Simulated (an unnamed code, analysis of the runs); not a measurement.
# linear Ca chain: one bond drawn out, part 4 of 4

Aim: how does the conductance of a linear Ca chain fall as one bond is opened?

unnamed code; DFT PBE, plane waves, PAW; relaxation of a chain's period (the session's first sound run).

So far, conductance of the junction (G₀): step 4 (the open system, stretch of the bond -0.2 Å) 0.578; step 5 (stretch of the bond 0.3 Å) 0.583; step 6 (stretch of the bond 0.7 Å) 0.525; step 7 (stretch of the bond 1.2 Å) 0.429; step 8 (stretch of the bond 1.8 Å) 0.291.

## 9. Landauer integrals

This step: Landauer integrals over the computed T(E), interpolated linearly between its energies (analysis of the runs above).

Conductance and thermopower are moments of T(E) over the thermal window; sliding the window along E stands for a gate that leaves T(E) rigid.

This step gave:

```yaml
conductance_at_300_k_interpolated_from_t_e: 0.2931 G₀
thermopower_at_300_k: 75.66 μV/K
lorenz_number_over_l0: 0.9400
```

T(E) held rigid; rough near sharp steps of T(E). The conductance at 300 K by shift of the leads' level:

```
shift of the leads' level (eV)  conductance at 300 K (G₀)
                         -1.65                      0.116
                         -1.50                      0.152
                         -1.35                      0.191
                         -1.25                      0.217
                         -1.10                      0.257
                         -0.95                      0.297
                         -0.80                      0.338
                         -0.65                      0.379
                         -0.55                      0.407
                         -0.40                      0.448
                         -0.25                      0.486
                         -0.10                      0.496
                          0.05                      0.167
                          0.20                      0.606
                          0.30                      0.612
                          0.45                      0.502
                          0.60                      0.187
                          0.75                      0.179
                          0.90                     0.0619
                          1.00                    0.00203
                          1.50                      0.196
                          1.65                      0.493
```

T(E) held rigid; rough near sharp steps of T(E). Thermopower at 300 K against shift of the leads' level:

```
shift of the leads' level (eV)  thermopower at 300 K (μV/K)
                         -1.65                        -14.8
                         -1.50                        -12.1
                         -1.35                        -10.0
                         -1.25                        -8.92
                         -1.10                        -7.65
                         -0.95                        -6.68
                         -0.80                        -5.92
                         -0.65                        -5.32
                         -0.55                        -4.96
                         -0.40                        -4.37
                         -0.25                        -3.31
                         -0.10                         8.12
                          0.05                         1.36
                          0.20                        -13.6
                          0.30                         4.49
                          0.45                         18.2
                          0.60                         86.5
                          0.75                        -34.9
                          0.90                          169
                          1.00                          471
                          1.50                         -107
                          1.65                        -16.2
```

The two levels move by half the bias each and T(E) is held rigid. Current from the zero-bias T(E) against bias:

```
bias (V)  current from the zero-bias T(E) (μA)
   0.000                                     0
   0.100                                  2.29
   0.200                                  4.95
   0.300                                  8.46
   0.400                                  12.6
   0.500                                  16.9
   0.600                                  21.2
   0.700                                  25.3
   0.800                                  29.3
   0.900                                  33.0
   1.000                                  36.5
   1.100                                  39.5
   1.200                                  42.1
   1.300                                  44.1
   1.400                                  46.0
   1.500                                  48.0
   1.600                                  50.1
   1.700                                  52.1
   1.800                                  53.7
   1.900                                  55.0
   2.000                                  56.2
```

The thermopower is 75.7 μV/K. The Lorenz ratio is 0.94, where the Wiedemann-Franz law gives 1. Moving the level by up to 0.1 eV either way gives -91 to 76 μV/K.

## 10. Transmission between the leads, stretch of the bond 2.5 Å

This step: DFT PBE, plane waves, PAW; transmission of a junction in a chain (unnamed code).

The bond is now opened by 2.5 Å, the other bonds kept.

The cell differs from the one that the last finished run ended in (c 49.161 → 49.861 Å).

input.yaml

```yaml
crystal:
  lattice:
    - [12.0, 0.0, 0.0]
    - [0.0, 12.0, 0.0]
    - [0.0, 0.0, 49.8606991827]
  atoms:
    - { symbol: Ca, position: [0.5, 0.5, 0.0] }
    - { symbol: Ca, position: [0.5, 0.5, 0.079155026] }
    - { symbol: Ca, position: [0.5, 0.5, 0.158310052] }
    - { symbol: Ca, position: [0.5, 0.5, 0.237465078] }
    - { symbol: Ca, position: [0.5, 0.5, 0.316620103] }
    - { symbol: Ca, position: [0.5, 0.5, 0.395775129] }
    - { symbol: Ca, position: [0.5, 0.5, 0.525069845] }
    - { symbol: Ca, position: [0.5, 0.5, 0.604224871] }
    - { symbol: Ca, position: [0.5, 0.5, 0.683379897] }
    - { symbol: Ca, position: [0.5, 0.5, 0.762534922] }
    - { symbol: Ca, position: [0.5, 0.5, 0.841689948] }
    - { symbol: Ca, position: [0.5, 0.5, 0.920844974] }
kpoints:
  mp_grid: { grid: [1, 1, 3] }
scf:
  occupations: { method: fermi_dirac, width: 0.05 }
hamiltonian:
  xc: pbe
output:
  transmission:
    e_range: [-2, 2]
    de: 0.035
    kmesh: [1, 1]
    reduced_basis: true
    leads: [[11, 0]]
  dos: { projected: true, e_range: [-4, 3] }
  write_potential: true
  write_density: true
  volumetric_format: npy
```

Launch:

```console
> dft run input.yaml --threads 8 --pin off --max-ram 16384MiB --backend cpu --events-out ev --progress --plain --runs-dir out
```

Numbers of over 12 decimals in the logs are rounded to 6 here.

Log:

```text
[...]
Crystal: 12 atoms, lattice volume = 7179.941 Å³
Basis set: ecut = 420 eV, 140287 PW (Γ)
Bands: 72, of which v1, the nominal top of the filled ones, is band 60 counted from 1 (59 counted from 0)
Symmetry: 16 space group operations
[...]
k-points: 2 of 3
[...]
points     : 1, standing for a mesh of 1 x 1
[...]
filled         : 23.6 meV under the level at which it is neutral
    channels       : 1.000000e0 a spin
[...]
junction   : crystal 0 to crystal 0, -1.97 to 43.94 Å
    transmission   : 2.029744e-1 a spin
[...]
conductance    : 7.9184e12 S/m² at 300 K (7.8895e12 on every other energy)
[...]
resistance     : 1.0195e-1 Ω µm² beyond half of each lead's own
[key lines of the parts left out:]
SCF converged after 9 iterations
Free energy (F): -21783.008630 eV
Fermi energy:    -1.678169 eV
```

It took 10 min on 8 threads of Arm Neoverse V1, shared host; peak memory 14 GiB; 41 min of CPU time.

The conductance is 0.147 G₀, with 1 channel a spin open in the lead; the transmission at the nearest energy alone would give 0.203 G₀, so T(E) varies within the thermal window. The conductance is 0.51 times that of the last run that gave one. The lead's Hamiltonian steps by 1.9 meV, which the program lets pass, though it counts in the error estimate. The largest term of the program's error estimate is 31 %.

## 11. The open system, stretch of the bond 3.3 Å

The bond is now opened by 3.3 Å, the other bonds kept.

The cell differs from the one that the last finished run ended in (c 49.861 → 50.661 Å).

input.yaml, the sections that differ from step 10:

```yaml
crystal:
  lattice:
    - [12.0, 0.0, 0.0]
    - [0.0, 12.0, 0.0]
    - [0.0, 0.0, 50.6606991827]
  atoms:
    - { symbol: Ca, position: [0.5, 0.5, 0.0] }
    - { symbol: Ca, position: [0.5, 0.5, 0.077905062] }
    - { symbol: Ca, position: [0.5, 0.5, 0.155810125] }
    - { symbol: Ca, position: [0.5, 0.5, 0.233715187] }
    - { symbol: Ca, position: [0.5, 0.5, 0.31162025] }
    - { symbol: Ca, position: [0.5, 0.5, 0.389525312] }
    - { symbol: Ca, position: [0.5, 0.5, 0.532569626] }
    - { symbol: Ca, position: [0.5, 0.5, 0.610474688] }
    - { symbol: Ca, position: [0.5, 0.5, 0.68837975] }
    - { symbol: Ca, position: [0.5, 0.5, 0.766284813] }
    - { symbol: Ca, position: [0.5, 0.5, 0.844189875] }
    - { symbol: Ca, position: [0.5, 0.5, 0.922094938] }
# kpoints, scf, hamiltonian, output: as in step 10
```

Log:

```text
[...]
Crystal: 12 atoms, lattice volume = 7295.141 Å³
Basis set: ecut = 420 eV, 142537 PW (Γ)
Bands: 72, of which v1, the nominal top of the filled ones, is band 60 counted from 1 (59 counted from 0)
Symmetry: 16 space group operations
[...]
k-points: 2 of 3
[...]
points     : 1, standing for a mesh of 1 x 1
[...]
filled         : 27.0 meV under the level at which it is neutral
    channels       : 1.000000e0 a spin
[...]
junction   : crystal 0 to crystal 0, -1.97 to 44.74 Å
    transmission   : 7.149464e-2 a spin
[...]
conductance    : 2.8191e12 S/m² at 300 K (2.8860e12 on every other energy)
[...]
resistance     : 3.3112e-1 Ω µm² beyond half of each lead's own
[key lines of the parts left out:]
SCF converged after 9 iterations
Free energy (F): -21782.967891 eV
Fermi energy:    -1.691969 eV
```

Elapsed: 13 min, on 8 threads; peak memory 12 GiB; 43 min of CPU time.

The conductance is 0.0524 G₀, with 1 channel a spin open in the lead; the transmission at the nearest energy alone would give 0.0715 G₀, so T(E) varies within the thermal window. The conductance is 0.36 times that of the last run that gave one. The lead's Hamiltonian steps by 1.9 meV, which the program lets pass, though it counts in the error estimate. The largest term of the program's error estimate is 34 %.

## 12. The open system, stretch of the bond 4.2 Å

The bond is now opened by 4.2 Å, the other bonds kept.

The cell differs from the one that the last finished run ended in (c 50.661 → 51.561 Å).

input.yaml, the sections that differ from step 11:

```yaml
crystal:
  lattice:
    - [12.0, 0.0, 0.0]
    - [0.0, 12.0, 0.0]
    - [0.0, 0.0, 51.5606991827]
  atoms:
    - { symbol: Ca, position: [0.5, 0.5, 0.0] }
    - { symbol: Ca, position: [0.5, 0.5, 0.076545217] }
    - { symbol: Ca, position: [0.5, 0.5, 0.153090435] }
    - { symbol: Ca, position: [0.5, 0.5, 0.229635652] }
    - { symbol: Ca, position: [0.5, 0.5, 0.30618087] }
    - { symbol: Ca, position: [0.5, 0.5, 0.382726087] }
    - { symbol: Ca, position: [0.5, 0.5, 0.540728695] }
    - { symbol: Ca, position: [0.5, 0.5, 0.617273913] }
    - { symbol: Ca, position: [0.5, 0.5, 0.69381913] }
    - { symbol: Ca, position: [0.5, 0.5, 0.770364348] }
    - { symbol: Ca, position: [0.5, 0.5, 0.846909565] }
    - { symbol: Ca, position: [0.5, 0.5, 0.923454783] }
# kpoints, scf, hamiltonian, output: as in step 11
```

Log:

```text
[...]
Crystal: 12 atoms, lattice volume = 7424.741 Å³
Basis set: ecut = 420 eV, 145053 PW (Γ)
Bands: 72, of which v1, the nominal top of the filled ones, is band 60 counted from 1 (59 counted from 0)
Symmetry: 16 space group operations
[...]
k-points: 2 of 3
[...]
points     : 1, standing for a mesh of 1 x 1
[...]
filled         : 28.8 meV under the level at which it is neutral
    channels       : 1.000000e0 a spin
[...]
junction   : crystal 0 to crystal 0, -1.97 to 45.64 Å
    transmission   : 1.916479e-2 a spin
[...]
conductance    : 7.5663e11 S/m² at 300 K (7.7718e11 on every other energy)
[...]
resistance     : 1.2983e0 Ω µm² beyond half of each lead's own
[key lines of the parts left out:]
SCF converged after 9 iterations
Free energy (F): -21782.952519 eV
Fermi energy:    -1.706180 eV
```

Wall time 13 min (8 threads); peak memory 13 GiB; 44 min of CPU time.

The conductance is 0.0141 G₀, with 1 channel a spin open in the lead; the transmission at the nearest energy alone would give 0.0192 G₀, so T(E) varies within the thermal window. The conductance is 0.27 times that of the last run that gave one. The lead's Hamiltonian steps by 1.9 meV, which the program lets pass, though it counts in the error estimate. The largest term of the program's error estimate is 35 %.

## 13. Side by side

Times are for 8 threads of Arm Neoverse V1, shared host. Results by setting:

```
no.  stretch of the bond (Å)  conductance at 300 K (G₀)     time  memory (GiB)
  1                     -0.2                     0.5776  9.1 min            14
  2                      0.3                     0.5835  8.9 min            14
  3                      0.7                     0.5246  9.3 min            14
  4                      1.2                     0.4289   10 min            14
  5                      1.8                     0.2907  9.5 min            12
  6                      2.5                     0.1472   10 min            14
  7                      3.3                    0.05239   13 min            12
  8                      4.2                    0.01406   13 min            13
```

The runs together. Table of transmission by energy, zero at the Fermi level:

```
energy (eV)   -0.2    0.3    1.2     1.8      3.3      4.2
     -2.000  0.970  0.872  0.162  0.0465  0.00221   3.3e-4
     -1.790  0.980  0.922  0.262  0.0844  0.00445   7.0e-4
     -1.615  0.984  0.945  0.347   0.124  0.00721  0.00118
     -1.405  0.988  0.960  0.439   0.176   0.0117  0.00202
     -1.195  0.990  0.969  0.518   0.231   0.0176  0.00320
     -0.985  0.992  0.976  0.585   0.288   0.0252  0.00486
     -0.810  0.993  0.980  0.633   0.335   0.0331  0.00673
     -0.600  0.994  0.983  0.685   0.393   0.0451  0.00978
     -0.390  0.994  0.986  0.729   0.451   0.0605   0.0141
     -0.215  0.994  0.987  0.758   0.494   0.0757   0.0187
     -0.110  0.991  0.986  0.765   0.510   0.0839   0.0216
     -0.005  0.930  0.952  0.639   0.412   0.0715   0.0192
      0.205   2.54   2.06  0.881   0.645    0.136   0.0398
      0.275   1.98   3.19  0.922   0.629    0.139   0.0427
      0.415   1.92   1.75  0.833   0.548    0.118   0.0374
      0.555   3.63   3.19  0.660   0.332   0.0612   0.0196
      0.590   3.27   3.03  0.487   0.212   0.0367   0.0118
      0.800   1.62   1.66  0.672   0.262   0.0145  0.00260
      1.010      0      0      0       0        0        0
      1.185      0      0      0       0        0        0
      1.395      0      0      0       0        0        0
      1.465  0.531   1.12      0       0        0        0
      1.605  0.869   1.76  0.823   0.450   0.0822   0.0280
      1.815   1.84   1.86   1.04   0.619    0.135   0.0502
```

## 14. The trend

This step: exponential fit of the tunnelling conductance (analysis of the runs above).

A straight line through the logarithm tests for exponential decay.

The conductance of the junction by stretch of one bond:

```
stretch of one bond (Å)  conductance of the junction (G₀)
                  1.800                             0.291
                  2.500                             0.147
                  3.300                            0.0524
                  4.200                            0.0141
```

Least-squares line through the logarithm of the conductance of the junction (ln values against stretch of one bond). The fit:

```
 slope  intercept  r.m.s. residual  points
-1.271      1.158          0.09561       4
```

By hand, from the two widest gaps: β = ln(0.0524 / 0.0141) / 0.9 Å = 1.46 per Å. With G ∝ exp(−2κd), κ = 0.731 Å⁻¹, and a flat barrier of ħ²κ²/2m = 3.81 eV·Å² × κ² = 2.03 eV would give it.

## 15. A repeat with changed settings

This step: DFT PBE, plane waves, PAW; transmission of a junction in a chain; changed: output.transmission.leads = null, output.transmission.reduced_basis = false (unnamed code).

The atoms of the transmission run (1.2 Å) are kept and the input is varied, to see whether the result depends on it.

input.yaml

```yaml
crystal:
  lattice:
    - [12.0, 0.0, 0.0]
    - [0.0, 12.0, 0.0]
    - [0.0, 0.0, 48.5606991827]
  atoms:
    - { symbol: Ca, position: [0.5, 0.5, 0.0] }
    - { symbol: Ca, position: [0.5, 0.5, 0.081274055] }
    - { symbol: Ca, position: [0.5, 0.5, 0.16254811] }
    - { symbol: Ca, position: [0.5, 0.5, 0.243822165] }
    - { symbol: Ca, position: [0.5, 0.5, 0.32509622] }
    - { symbol: Ca, position: [0.5, 0.5, 0.406370275] }
    - { symbol: Ca, position: [0.5, 0.5, 0.512355671] }
    - { symbol: Ca, position: [0.5, 0.5, 0.593629725] }
    - { symbol: Ca, position: [0.5, 0.5, 0.67490378] }
    - { symbol: Ca, position: [0.5, 0.5, 0.756177835] }
    - { symbol: Ca, position: [0.5, 0.5, 0.83745189] }
    - { symbol: Ca, position: [0.5, 0.5, 0.918725945] }
kpoints:
  mp_grid: { grid: [1, 1, 3] }
scf:
  occupations: { method: fermi_dirac, width: 0.05 }
hamiltonian:
  xc: pbe
output:
  transmission: { e_range: [-2, 2], de: 0.035, kmesh: [1, 1], reduced_basis: false }
  dos: { projected: true, e_range: [-4, 3] }
  write_potential: true
  write_density: true
  volumetric_format: npy
```

Log:

```text
Engine: dft, aarch64-unknown-linux-gnu
Pseudopotentials: kind: paw
Pseudopotential: Ca, paw, valence charge 10, recommended cutoff 420 eV (normal), Ca.paw
Functional definition: PBE
  parameter kappa = 0.804
  parameter beta = 0.066725
  exchange = pbe_x(kappa = kappa, mu = beta*pi^2/3)
  correlation = pbe_c(beta = beta)
Crystal: 12 atoms, lattice volume = 6992.741 Å³
Basis set: ecut = 420 eV, 136515 PW (Γ)
Bands: 72, of which v1, the nominal top of the filled ones, is band 60 counted from 1 (59 counted from 0)
Symmetry: 16 space group operations
Space group: P4/mmm (ITA 123), of the structure as read, at distance tolerance 1.9e-4 Å
k-points: 2 of 3
Non-local potential: Ca, projectors of the file, l = 0: 3, l = 1: 2, l = 2: 2
PAW form: soft (Blöchl's): semilocal exchange-correlation on the pseudo side does not see the compensation charge
PAW one-centre angular grid: Ca, 110 points (default); XC on 64 Gauss nodes
Initial density: superposition of atomic densities (neutral atoms: chi_scale 0, normalization atom), corrected by the library's trained network
Initial wavefunctions: pseudopotential atomic-orbital guess
Functional: x = pbe(κ = 0.804, μ = 0.219515), c = pbe(β = 0.066725)
SCF iter   1: F=—  HF=-21783.208933 eV  |F-HF|=—  |Δ(HF+E_count)|=         —  Δρ=6.17e-4  dr2=3.04e-1  ethr=1.77e-3  ⟨swp⟩=22.5  Hψ=4676  notcnv=0
automatic band count: the SCF goes on with 84 bands, as 72 were too few: the levels above may hold too much charge
automatic band count: the SCF goes on with 108 bands, as 84 were too few: the levels above may hold too much charge
preconditioner: auto → LDOS  [metal: Δε(μ)=0.123 eV  Ē_g=1.919 eV  σ=0.050 eV  W_gap=0.44  n_scr=320 (ndim 8)  ℏωp=2.2 eV  f_vac=0.734  D(μ)=14.47/eV (n_scr^D=28)  β→1.0]
SCF iter   2: F=—  HF=-21783.204081 eV  |F-HF|=—  |Δ(HF+E_count)|=   4.85e-3  Δρ=2.06e-4  dr2=6.80e-3  ethr=2.53e-4  ⟨swp⟩=2.5  Hψ=338  notcnv=0
SCF iter   3: F=—  HF=-21783.206398 eV  |F-HF|=—  |Δ(HF+E_count)|=   2.32e-3  Δρ=1.70e-4  dr2=2.90e-3  ethr=5.67e-6  ⟨swp⟩=3.0  Hψ=462  notcnv=0
SCF iter   4: F=—  HF=-21783.205911 eV  |F-HF|=—  |Δ(HF+E_count)|=   4.87e-4  Δρ=5.42e-5  dr2=4.21e-4  ethr=2.42e-6  ⟨swp⟩=2.0  Hψ=312  notcnv=0
SCF iter   5: F=—  HF=-21783.205929 eV  |F-HF|=—  |Δ(HF+E_count)|=   1.83e-5  Δρ=9.96e-6  dr2=1.58e-5  ethr=3.51e-7  ⟨swp⟩=2.0  Hψ=312  notcnv=0
SCF iter   6: F=—  HF=-21783.206508 eV  |F-HF|=—  |Δ(HF+E_count)|=   5.79e-4  Δρ=3.11e-6  dr2=1.71e-6  ethr=1.32e-8  ⟨swp⟩=3.5  Hψ=419  notcnv=0
SCF iter   7: F=—  HF=-21783.206508 eV  |F-HF|=—  |Δ(HF+E_count)|=   1.33e-7  Δρ=1.96e-6  dr2=4.02e-7  ethr=1.42e-9  ⟨swp⟩=2.5  Hψ=370  notcnv=0
SCF iter   8: F=-21783.206508 eV  HF=-21783.206508 eV  |F-HF|=1.93e-8  |Δ(HF+E_count)|=   9.07e-8  Δρ=4.92e-7  dr2=3.88e-8  ethr=8.33e-11  ⟨swp⟩=16.0  Hψ=1014  notcnv=0
SCF 1 converged in 8 iterations: F = -21783.206508 eV  dr2 = 3.88e-8
[...]
```

Run time: 31 min. Hardware: 8 threads; peak memory 12 GiB.

The run was cut off at the time limit after its SCF cycle had converged; no result of it is taken.

## 16. Outcome

```json
{
 "conductance, bond stretched by -0.2 Å": "0.578 G₀",
 "conductance, bond stretched by 0.3 Å": "0.583 G₀",
 "conductance, bond stretched by 0.7 Å": "0.525 G₀",
 "conductance, bond stretched by 1.2 Å": "0.429 G₀",
 "conductance, bond stretched by 1.8 Å": "0.291 G₀",
 "conductance, bond stretched by 2.5 Å": "0.147 G₀",
 "conductance, bond stretched by 3.3 Å": "0.0524 G₀",
 "conductance, bond stretched by 4.2 Å": "0.0141 G₀",
 "mean slope of −ln G over the 4 widest gaps": "1.27 per Å, one decade in 1.81 Å"
}
```

The conductance falls from 0.578 G₀ to 0.0141 G₀ as the bond goes from -0.2 to 4.2 Å of stretch. If the last points tunnel through a flat barrier, the slope of 1.27 per Å, fitted over the 4 widest gaps, answers to an apparent barrier of 1.5 eV; this is no work function, since the chain's confinement and orbital character enter. The other bonds were kept at the relaxed length, so the jump to contact of a real chain is absent. Transport is coherent and elastic here: the atoms are frozen, so scattering by vibrations plays no part. In 4 junction runs the lead taken from the cell conducts 0.727 G₀ to 0.797 G₀ against 0.647 G₀ for the perfect chain's own run, a sign of another magnetic state or a shifted level there. One term of the program's error estimate for a conductance, of a junction or of the perfect wire, reaches 35 % in this session. Conductances of a perfect chain off the multiples of half a G0 come from band edges within the thermal window; the square box also splits pairs of bands that an isolated chain keeps degenerate, which moves such edges. The lead's cell of one atom keeps the chain straight and evenly spaced; a zigzag or dimerised form may lie lower.

[Logs are printed without paths, hosts, clocks, repeated set-up lines and the standing remarks that a program may print on its own settings, such as how far it seeks lower states.]

[Hosts, paths, dates, database ids (printed as entryN), source tags and the programs' standing remarks are cut or masked in the printed files.]
